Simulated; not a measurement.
# Functionals, potentials and the resistivity of NbAs (I4_1md), part 2 of 5

Each step names its level of theory.

So far. Step 4 (Electron–phonon run: LDA at its own relaxed cell): No band crosses the Fermi level on this mesh, so there is nothing to scatter: at this level the crystal is a semimetal or has a gap. Step 5 (Tight relaxation (PBEsol, PAW)): The largest force is now 3.0e-5 eV/Å and the largest stress component 8.9e-4 GPa, small enough for phonons.

## (6) Electron–phonon run: PBEsol at its own relaxed cell

Level of this step: DFT PBEsol, scalar-relativistic, plane waves, PAW.

The functional sets the lattice constant, the bands and the force constants.

Contents of input.yaml:

```yaml
crystal:
  lattice:
    - [-1.7196570727, 1.7196570727, 5.7970557225]
    - [1.7196570727, -1.7196570727, 5.7970557225]
    - [1.7196570727, 1.7196570727, -5.7970557225]
  atoms:
    - { symbol: Nb, position: [-0.0012576756, -0.0012576756, 0.0] }
    - { symbol: Nb, position: [0.7487423244, 0.2487423244, 0.5] }
    - { symbol: As, position: [0.4172576756, 0.4172576756, 0.0] }
    - { symbol: As, position: [0.1672576756, 0.6672576756, 0.5] }
kpoints:
  mp_grid: { grid: [6, 6, 6] }
hamiltonian:
  xc: pbesol
scf:
  occupations: { method: methfessel_paxton, width: 0.2 }
output:
  eigenvalues: true
phonons:
  method: dfpt
  qmesh: [2, 2, 2]
  temperatures: { t_max: 1000, t_step: 50 }
  qpath:
    path:
      - [[0.0, 0.0, 0.0], [0.0, 0.0, 0.5], [0.25, 0.25, 0.25], [0.0, 0.5, 0.0], [0.0, 0.0, 0.0], [0.5, 0.5, -0.5], [0.27199929, 0.72800071, -0.27199929]]
      - [[-0.27199929, 0.27199929, 0.27199929], [0.0, 0.0, 0.0]]
      - [[0.0, 0.0, 0.5], [-0.04399859, 0.04399859, 0.5]]
      - [[0.5, 0.5, -0.04399859], [0.5, 0.5, -0.5]]
    npoints: 10
  electrical_resistivity:
    mesh: [12, 12, 12]
    temperatures: [20.0, 50.0, 80.0, 100.0, 150.0, 200.0, 273.0, 300.0, 400.0, 500.0, 600.0, 800.0]
  superconductivity: { mesh: [12, 12, 12], eliashberg_equations: false }
  electron_occupations: "off"
```

Started as:

```
$ dft run input.yaml --threads 8 --pin off --max-ram 16384MiB --backend cpu --events-out ev --progress --plain --runs-dir out
```

Numbers of over 12 decimals in the logs are rounded to 6 here.

Output:

```text
[the first part of the log is left out]
  E_hartree    = 2128.296918
  E_xc         = -509.367133
  E_vxc        = -587.677830  (∫ρ·V_xc dr)
  E_paw        = -9623.098871  (= ΣΔE_a)
  E_vpaw       = 242.474328  (= ΣTr[D̂ρ^β])
  E_aug_tail   = 0.000024  (compensation charges beyond the density's cutoff)
  E_ewald      = -6231.721538
  E_core_change = 2.310275  (= ΣΔE_core)
  E_smearing   = 0.000318  (= −TS)
  E_closure    = 0.000000  (closes the sum)
  Σ components = -18619.937135   (vs F -18619.937135, Δ=0.00e0)
--- Band table (eV; the first three rows and the last of 30) ---
  k-point 0: bands = ["-38.5310", "-38.4996", "-19.0445", "-19.0445", "-19.0297", "-19.0250", "-19.0217", "-19.0201", "-19.0143", "-19.0143", "-19.0136", "-19.0107", "-14.7967", "-14.6740", "-14.6740", "-14.5213", "-14.5213", "-14.4575", "3.1310", "5.4592", "10.1991", "13.5755", "14.2142", "14.2142", "14.3434", "14.7305", "15.0586", "15.0586", "17.1442", "17.7389", "18.9577", "19.4809", "19.4809", "20.3118"]
  k-point 1: bands = ["-38.5225", "-38.4956", "-19.0468", "-19.0425", "-19.0275", "-19.0273", "-19.0250", "-19.0238", "-19.0137", "-19.0136", "-19.0093", "-19.0080", "-14.7741", "-14.7264", "-14.7070", "-14.5734", "-14.5579", "-14.4583", "3.7832", "5.6337", "10.6564", "12.4791", "13.1572", "13.5488", "13.7762", "14.8443", "15.4975", "15.6115", "16.7671", "16.7754", "18.6582", "19.0848", "20.1422", "20.2256"]
  k-point 2: bands = ["-38.5043", "-38.4892", "-19.0514", "-19.0447", "-19.0312", "-19.0285", "-19.0232", "-19.0222", "-19.0143", "-19.0140", "-19.0022", "-19.0015", "-14.8309", "-14.8233", "-14.6698", "-14.6589", "-14.6097", "-14.4807", "5.0104", "5.7230", "11.1173", "11.1424", "12.3718", "12.9767", "12.9998", "14.0086", "15.5460", "15.8548", "17.3117", "18.2748", "18.4313", "19.5918", "19.9877", "20.7510"]
  k-point 29: bands = ["-38.5154", "-38.5154", "-19.0464", "-19.0464", "-19.0266", "-19.0266", "-19.0209", "-19.0209", "-19.0129", "-19.0129", "-19.0123", "-19.0123", "-14.6835", "-14.6835", "-14.6297", "-14.6297", "-14.5116", "-14.5116", "4.0844", "4.0844", "12.4306", "12.4306", "13.7710", "13.7710", "13.8697", "13.8697", "15.9167", "15.9167", "17.4264", "17.4264", "18.4450", "18.4450", "19.7331", "19.7331"]
--- Phonons (Γ-DFPT): 6 representative perturbations + reference (Σ response iterations 26) ---
  ASR residual: 1.193e-5 → 0.000e0 eV/Å²; symmetrization residual: 3.286e-7 eV/Å²
  ASR residual per site (eV/Å²): 1.19e-5 1.19e-5 3.27e-6 3.27e-6
  Γ frequencies (cm⁻¹): 0.00 0.00 0.00 148.35 148.35 220.03 246.22 250.31 250.31 263.26 263.26 270.12
--- Phonons (arbitrary-q DFPT): 4 irreducible q on the 2×2×2 mesh ---
  q = [0.0000, 0.0000, 0.0000] (star 1, of the zone-centre solve; hermiticity 4.34e-8, symmetrization 1.74e-13): -0.00 -0.00 0.00 148.35 148.35 220.03 246.22 250.31 250.31 263.26 263.26 270.12
  q = [0.0000, 0.0000, -0.5000] (star 2, 6 solved perturbations on 68 of 216 k-point pairs; hermiticity 3.18e-8, symmetrization 4.86e-13): 124.08 124.08 143.20 143.20 189.86 189.86 223.82 223.82 268.65 268.65 290.13 290.13
  q = [0.0000, -0.5000, 0.0000] (star 4, 12 solved perturbations on 68 of 216 k-point pairs; hermiticity 2.50e-8, symmetrization 3.03e-13): 123.36 150.93 161.71 183.12 202.19 214.71 220.78 238.54 244.80 263.08 273.23 287.39
  q = [-0.5000, -0.5000, -0.5000] (star 1, 6 solved perturbations on 46 of 216 k-point pairs; hermiticity 4.12e-8, symmetrization 7.00e-13): 75.33 75.33 129.65 129.65 140.15 140.15 257.39 257.39 257.51 257.51 273.11 273.11
  sum rule: each row above includes the acoustic sum rule's correction from the zone centre's row sums; it moved no ω² by more than (0.19 cm⁻¹)²
  mesh force constants: q→R imaginary residual 9.28e-18; ASR residual 1.193e-5 → 0.000e0 eV/Å²; symmetrization residual 1.066e-14 eV/Å²
  interpolated dispersion: 94 rows × 12 modes
  density of states and harmonic sums: on the 20×20×26 q-mesh, interpolated from the force constants of a 2×2×2 supercell (no non-analytic term)
  largest difference from the sums on the solved wave vectors: F 7.04e-2 eV, S 1.03e-4 and C_V 3.23e-5 eV/K
  zero-point energy: 0.153044 eV/cell   skipped modes (ω ≤ 0): 3   left out of the sums: 2.40e-5 of the cell's modes: C_V's classical limit lies that fraction below 3 k_B per atom; for a crystal, a wire or a layer, F and S can be off by more, and a phonons.interpolated_qmesh denser along its periods is the remedy for the sampling
Error: electrical resistivity: no band crosses the Fermi level on the mesh, and what is asked for on it is of metals alone: remove phonons.electrical_resistivity and phonons.superconductivity, or, if the crystal is a metal, choose a denser mesh (phonons.electrical_resistivity.mesh and phonons.superconductivity.mesh)
The harmonic force constants that this run solved are whole in <dir>
```

Elapsed: 2.5 min, on 8 threads of Arm Neoverse V2, shared host; peak memory 1.3 GiB.

The run ended with an error.

The program's message: “electrical resistivity: no band crosses the Fermi level on the mesh, and what is asked for on it is of metals alone: remove phonons.electrical_resistivity and phonons.superconductivity, or, if the cry …”

No band crosses the Fermi level on this mesh, so there is nothing to scatter: at this level the crystal is a semimetal or has a gap.

## (7) Electron–phonon run: the database cell, unrelaxed

The base functional is run at the starting cell, unrelaxed, so that the lattice constant is the database's and not the functional's.

This step: DFT PBE, scalar-relativistic, plane waves, PAW.

Contents of input.yaml:

```yaml
crystal:
  lattice:
    - [-1.72585, 1.72585, 5.84]
    - [1.72585, -1.72585, 5.84]
    - [1.72585, 1.72585, -5.84]
  atoms:
    - { symbol: Nb, position: [0.0, 0.0, 0.0] }
    - { symbol: Nb, position: [0.75, 0.25, 0.5] }
    - { symbol: As, position: [0.416, 0.416, 0.0] }
    - { symbol: As, position: [0.166, 0.666, 0.5] }
kpoints:
  mp_grid: { grid: [6, 6, 6] }
hamiltonian:
  xc: pbe
scf:
  occupations: { method: methfessel_paxton, width: 0.2 }
output:
  eigenvalues: true
phonons:
  method: dfpt
  qmesh: [2, 2, 2]
  temperatures: { t_max: 1000, t_step: 50 }
  qpath:
    path:
      - [[0.0, 0.0, 0.0], [0.0, 0.0, 0.5], [0.25, 0.25, 0.25], [0.0, 0.5, 0.0], [0.0, 0.0, 0.0], [0.5, 0.5, -0.5], [0.27183335, 0.72816665, -0.27183335]]
      - [[-0.27183335, 0.27183335, 0.27183335], [0.0, 0.0, 0.0]]
      - [[0.0, 0.0, 0.5], [-0.0436667, 0.0436667, 0.5]]
      - [[0.5, 0.5, -0.0436667], [0.5, 0.5, -0.5]]
    npoints: 10
  electrical_resistivity:
    mesh: [12, 12, 12]
    temperatures: [20.0, 50.0, 80.0, 100.0, 150.0, 200.0, 273.0, 300.0, 400.0, 500.0, 600.0, 800.0]
  superconductivity: { mesh: [12, 12, 12], eliashberg_equations: false }
  electron_occupations: "off"
```

Output:

```text
Warning: phonons: the dynamical matrix that this run interpolates holds no multipole term above the dipole-dipole one, and a site of this crystal is no centre of inversion, so its interpolated transverse optical and acoustic branches and sound speeds can stay off near Gamma, and the density of states and the thermodynamics with them. What a run solves at a wave vector of phonons.qpoints, Gamma apart, where the deck admits one, is free of this, and under fd what a larger phonons.supercell samples
[...]
Crystal: 4 atoms, lattice volume = 69.579 Å³
Basis set: ecut = 420 eV, 1371 PW (Γ), exchange–correlation on 96×96×96 points (8 copies of the dense FFT grid, shifted against one another)
Bands: 34, of which v1, the nominal top of the filled ones, is band 28 counted from 1 (27 counted from 0)
Symmetry: 8 space group operations
k-points: 30 of 216 (time reversal used)
[...]
SCF iter   1: F=—  HF=-18819.553288 eV  |F-HF|=—  |Δ(HF+E_count)|=         —  Δρ=7.42e-3  dr2=2.72e-2  ethr=1.77e-3  ⟨swp⟩=5.1  Hψ=3866  notcnv=0
[...]
SCF iter  10: F=-18819.552582 eV  HF=-18819.552582 eV  |F-HF|=0.00e0  |Δ(HF+E_count)|=    0.00e0  S|Δr|=    0.00e0  Δρ=5.42e-8  dr2=2.43e-12  ethr=1.00e-12  ⟨swp⟩=8.0  Hψ=4400  notcnv=0
SCF 1 converged in 10 iterations: F = -18819.552582 eV  dr2 = 2.43e-12
[...]
iter 1 solved again at ethr=2.67e-8 eV; its pass at ethr=3.10e-3 eV (dr2=1.49e-5 eV) is discarded
SCF iter   1: F=—  HF=-18819.552626 eV  |F-HF|=—  |Δ(HF+E_count)|=         —  Δρ=4.16e-7  dr2=1.42e-10  ethr=2.67e-8  ⟨swp⟩=3.3  Hψ=6347  notcnv=0
eigensolver tolerance schedule: the retry pair's looser diagonalisation over-reported the residual by 105063.19 of it (diagonalisation noise at 9.50 of the residual, at the tolerance the schedule requests for it); recorded, not acted on — ethr = c·dr2/N_el stays at c = 1.0e-1
[...]
SCF iter   2: F=—  HF=-18819.552582 eV  |F-HF|=—  |Δ(HF+E_count)|=   4.44e-5  S|Δr|=    0.00e0  Δρ=1.84e-7  dr2=2.80e-11  ethr=1.00e-12  ⟨swp⟩=3.2  Hψ=2682  notcnv=0
[...]
SCF iter   4: F=-18819.552582 eV  HF=-18819.552582 eV  |F-HF|=7.28e-12  |Δ(HF+E_count)|=  3.64e-12  S|Δr|=    0.00e0  Δρ=7.56e-8  dr2=4.92e-12  ethr=1.00e-12  ⟨swp⟩=2.0  Hψ=1953  notcnv=0
SCF 2 converged in 4 iterations: F = -18819.552582 eV  dr2 = 4.92e-12
[...]
k-points: 68 of 216 (irreducible under 2 space group operations, time reversal used)
[...]
SCF iter   7: F=-18819.551456 eV  HF=-18819.551456 eV  |F-HF|=1.46e-11  |Δ(HF+E_count)|=  6.55e-11  Δρ=1.67e-7  dr2=1.96e-11  ethr=1.00e-12  ⟨swp⟩=7.5  Hψ=6799  notcnv=0
SCF 3 converged in 7 iterations: F = -18819.551456 eV  dr2 = 1.96e-11
NSCF: frozen V_eff on 68 k-points
[...]
DFPT response loops at q = (0, 0, 0) (fractional): preconditioner auto → Kerker (q_TF=auto, 2.631 Å⁻¹) (partly filled bands, converged f_vac=0.000); β = 1.00, the filter's whole step (`scf.mixing.beta` (0.50) is not read by the response loops under this deck's `scf.mixing.preconditioner`; to damp them name `kerker` or `kerker_dos`, under which they read `scf.mixing.beta`, and type it under 1.00, their step now; both keys bind the ground state too); Broyden in place of MSR1
[...]
SCF iter   1: F=—  HF=-18819.553288 eV  |F-HF|=—  |Δ(HF+E_count)|=         —  Δρ=7.42e-3  dr2=2.72e-2  ethr=1.77e-3  ⟨swp⟩=5.1  Hψ=3866  notcnv=0
[...]
SCF iter  10: F=-18819.552582 eV  HF=-18819.552582 eV  |F-HF|=0.00e0  |Δ(HF+E_count)|=    0.00e0  S|Δr|=    0.00e0  Δρ=5.43e-8  dr2=2.43e-12  ethr=1.00e-12  ⟨swp⟩=3.0  Hψ=2347  notcnv=0
SCF 4 converged in 10 iterations: F = -18819.552582 eV  dr2 = 2.43e-12
[...]
SCF converged after 10 iterations
Stability not checked: this state was not tested for a lower state beside it, because cold or Methfessel-Paxton smearing, or corrected tetrahedra, fill the levels in a way that the test cannot read (fill_not_monotonic; see scf.lower_state_search)
Free energy (F): -18819.552582 eV
[...]
Internal energy: -18819.552023 eV  (E = F + TS)
E sigma→0 (E₀):  -18819.552442 eV
Entropy (-TS):   -0.000559 eV (-0.140 meV/atom)
Fermi energy:    16.297479 eV
Step filling:    the computed levels leave a gap of 0.0431 eV = 0.2 smearing widths at the electron count; against every level under it full and every level over it empty, smearing changes F+E_penalty+E_count by -1.095 meV and its σ→0 estimate by -0.955 meV
[...]
--- Band table (eV; the first three rows and the last of 30) ---
  k-point 0: bands = [... 24 lower, 14.2740, 14.6323, 14.9213, 14.9213, 17.0259, 17.6011, 18.7140, 19.3132, ... 2 higher]
  k-point 1: bands = [... 24 lower, 13.6874, 14.6637, 15.3635, 15.5119, 16.5958, 16.6503, 18.4466, 18.8889, ... 2 higher]
  k-point 2: bands = [... 24 lower, 12.8934, 13.8524, 15.4246, 15.7576, 17.1824, 18.0723, 18.1873, 19.3720, ... 2 higher]
  k-point 29: bands = [... 24 lower, 13.7927, 13.7927, 15.7887, 15.7887, 17.2992, 17.2992, 18.2181, 18.2181, ... 2 higher]
[...]
ASR residual: 2.324e-5 → 0.000e0 eV/Å²; symmetrization residual: 1.956e-7 eV/Å²
  ASR residual per site (eV/Å²): 2.32e-5 2.32e-5 1.07e-5 1.07e-5
[...]
--- Phonons (arbitrary-q DFPT): 4 irreducible q on the 2×2×2 mesh ---
[...]
interpolated dispersion: 94 rows × 12 modes
[...]
--- Electrical resistivity: potentials and phonons of a 2×2×2 supercell ---
  scattering by harmonic phonons alone, with no dipole-dipole term; scattering by other electrons, impurities, surfaces and spin disorder is left out, and so is spin–orbit coupling
  the resistivity is that of a variational response, whose dependence on the energy is improved iteratively
  at the Fermi level of each mesh (of a tensor a third of its trace):
           mesh   spin    states/(eV spin)  plasma energy (eV)         λ      λ_tr    ħω_log (meV)
       12×12×12                     0.2218              1.1573    0.0637    0.0719          22.046
          6×6×6                     0.3437              1.5612    0.0957    0.1093          22.979
          3×3×3                     0.6434              2.2033    0.1706    0.2250          23.754
  resistivity on the deck's mesh, µΩ·cm:
     T (K)       trace/3  mesh converged            xx            yy            zz    lowest order   relaxation time
     20.00     4.8200e-2              no     5.8014e-2     5.8014e-2     2.8571e-2       1.4708e-1         5.6931e-2
     50.00      1.2733e0              no      1.4904e0      1.4904e0     8.3922e-1        2.0922e0          1.3142e0
     80.00      5.4918e0              no      6.4371e0      6.4372e0      3.6011e0        7.6906e0          5.5343e0
    100.00      9.7339e0              no      1.1419e1      1.1419e1      6.3636e0        1.2802e1          9.7615e0
    150.00      2.2310e1              no      2.6191e1      2.6191e1      1.4547e1        2.7177e1          2.2282e1
    200.00      3.5288e1              no      4.1405e1      4.1405e1      2.3055e1        4.1927e1          3.5207e1
    273.00      5.3680e1              no      6.2851e1      6.2851e1      3.5339e1        6.2937e1          5.3544e1
    300.00      6.0246e1              no      7.0461e1      7.0461e1      3.9815e1        7.0517e1          6.0095e1
    400.00      8.3529e1              no      9.7195e1      9.7195e1      5.6196e1        9.8062e1          8.3351e1
    500.00      1.0532e2              no      1.2174e2      1.2174e2      7.2469e1        1.2571e2          1.0509e2
    600.00      1.2546e2              no      1.4385e2      1.4385e2      8.8686e1        1.5420e2          1.2519e2
    800.00      1.6199e2              no      1.8200e2      1.8200e2      1.2198e2        2.1389e2          1.6149e2
  mean free path at 20 K (of a tensor a third of its trace): 49142 nm by what each carries, 25749 by the Fermi surface alone
[...]
Hall coefficient in a weak field at 80 K (a third of the trace): -2.229e-8 m³/C (as a tensor it moves by 48.4 % between the two finest meshes); by each state's relaxation time: -2.112e-8 m³/C; by a constant relaxation time: -3.160e-8 m³/C
[...]
the resistivity times a path that all electrons share, by the Fermi surface of the deck's mesh alone (a third of the trace): 1.220e-14 Ω·m²
  not converged in the mesh (λ; λ_tr; the resistivity at 20 K by 56.09 %; the resistivity at 50 K by 33.49 %; the resistivity at 80 K by 27.15 %; the resistivity at 100 K by 25.64 %; the resistivity at 150 K by 22.01 %; the resistivity at 200 K by 18.16 %; the resistivity at 273 K by 12.80 %; the resistivity at 300 K by 12.50 %; the resistivity at 400 K by 13.46 %; the resistivity at 500 K by 13.49 %; the resistivity [...]
  vibrations of 8 cells: unjudged by the run; compare a larger repeat
  the changes of the potential over all sites missed a rigid shift's by 0.00 % (the site terms' by 0.04 %)
  between the force constants' wavevectors the phonons are obtained by Fourier interpolation alone: phonons.electron_occupations is off
--- Superconductivity: potentials and phonons of a 2×2×2 supercell ---
  pairing by harmonic phonons, in the closed forms alone; spin fluctuations are left out, and so is spin–orbit coupling
           mesh         λ    ħω_log (meV)  μ* declared at (meV)
       12×12×12    0.0637          22.046               25.829
          6×6×6    0.0957          22.979               26.019
          3×3×3    0.1706          23.754               25.983
  λ by the species' shares of the modes' patterns: Nb 0.0326, As 0.0311
  transition temperature on the deck's mesh (K), isotropic and anisotropic, restricted to the Fermi surface (FSR) and over the full bandwidth (FBW), and the last with the density of states resolved in a narrower window:
        μ*   McMillan   Allen–Dynes      iso. FSR      iso. FBW    aniso. FSR    aniso. FBW  narrow window
      0.08          -             -             -             -             -             -              -
      0.10          -             -             -             -             -             -              -
      0.12          -             -             -             -             -             -              -
      0.13          -             -             -             -             -             -              -
      0.14          -             -             -             -             -             -              -
      0.16          -             -             -             -             -             -              -
      0.20          -             -             -             -             -             -              -
  not judged without the Eliashberg equations: between neighbouring meshes, the two finest first, λ moves by 50.20 % and 78.33 %
  vibrations of 8 cells: unjudged by the run; compare a larger repeat
[...]
```

The job ended after 2.6 min (8 threads; peak memory 1.1 GiB; 20 min of CPU time).

In the SCF lines HF is the Harris–Foulkes energy and dr2 the Hartree energy of the density residual, in eV; the loop may stop once dr2 is under the threshold and the program's other checks hold. Hψ counts applications of the Hamiltonian.

This step gave:

```yaml
gap_by_band_count: 0.04310 eV
volume_per_atom: 17.39 Å³
metallic_on_mesh: no
gap_on_the_k_mesh: 0.04310 eV
direct_gap_on_mesh: 0.04310 eV
vbm_k: 0.1667, -0.3333, 0.3333
cbm_k: 0.1667, -0.3333, 0.3333
zero_point_energy: 0.1513 eV/cell
share_of_imaginary_modes_in_the_plain_interpolation_between_solved_wavevectors: 0
highest_frequency_solved_or_plainly_interpolated: 297.6 cm⁻¹
debye_temperature_second_moment: 394 K
resistivity_at_300_k: 60.25 μΩ cm, mean of the axes
coupling_constant_lambda: 0.0637
density_of_states_at_the_fermi_level: 0.2218 states/eV a spin and cell
log_mean_phonon_energy_omega_log: 22.05 meV
transport_coupling_constant_lambda_tr: 0.07202, 0.07202, 0.07156 (xx, yy, zz)
```

Solved on the 2×2×2 mesh alone; all other wavevectors are interpolated. Phonon branches along the path, in cm⁻¹:

```csv
point,branch 1,branch 2,branch 3,branch 4,branch 9,branch 10,branch 11,branch 12
Γ,0,0,0,145,249,259,259,274
halfway,108,111,163,168,237,263,276,293
X,122,122,142,142,261,261,288,288
halfway,122,122,143,143,261,261,288,288
P,122,122,143,143,261,261,288,288
halfway,126,144,151,156,253,257,272,294
N,121,149,159,175,247,262,275,287
halfway,86,110,140,147,261,261,276,277
Γ,0,0,0,145,249,259,259,274
halfway,47,47,74,139,256,263,263,268
M,72,72,130,130,260,260,268,268
halfway,99,106,122,156,251,268,272,278
S,120,132,176,176,246,264,274,286
jump to S0,120,132,176,176,246,264,274,286
halfway,94,116,146,150,260,264,276,278
Γ,0,0,0,145,249,259,259,274
jump to X,122,122,142,142,261,261,288,288
halfway,122,122,142,142,261,261,288,288
R,123,123,144,144,260,260,288,288
jump to G,123,123,144,144,260,260,288,288
halfway,118,118,136,136,263,263,277,277
M,72,72,130,130,260,260,268,268
```

The Eliashberg function α²F has structure finer than the step of the table below, so its rows give means over 1 meV, whole bins alone (the curve runs from 0.144 to 36.7 meV). Peaks (meV: height): α²F 23.5: 0.0402, 29.8: 0.0807, 32.1: 0.151, 34.1: 0.102, 36.2: 0.0477; α²F tr 21.8: 0.0396, 29.8: 0.0781, 32.1: 0.174, 34.1: 0.190, 36.2: 0.047.

The Eliashberg function α²F by phonon energy; means over each step:

```csv
phonon energy (meV),α²F,α²F tr
1,0,0
2,7.0e-5,9.9e-5
3,4.3e-4,4.6e-4
4,9.5e-4,9.3e-4
5,0.00161,0.00137
6,0.00209,0.00161
7,0.00267,0.00204
8,0.00327,0.00245
9,0.00452,0.00338
10,0.00445,0.00382
11,0.00375,0.00357
12,0.00388,0.00342
13,0.00440,0.00381
14,0.00742,0.00732
15,0.0112,0.0132
16,0.00881,0.0107
17,0.0157,0.0183
18,0.0268,0.0325
19,0.0199,0.0245
20,0.0199,0.0250
21,0.0251,0.0285
22,0.0343,0.0362
23,0.0308,0.0294
24,0.0239,0.0259
25,0.0149,0.0214
26,0.00961,0.00893
27,0.0134,0.0223
28,0.0354,0.0431
29,0.0372,0.0420
30,0.0666,0.0636
31,0.0487,0.0555
32,0.108,0.130
33,0.0664,0.0760
34,0.0622,0.0988
35,0.0214,0.0208
36,0.0335,0.0339
```

[end of part 2 of 5]

[Logs are printed without paths, hosts, clocks, repeated set-up lines and the standing remarks that a program may print on its own settings, such as how far it seeks lower states.]

[Hosts, paths, dates, database ids (printed as entryN), source tags and the programs' standing remarks are cut or masked in the printed files.]
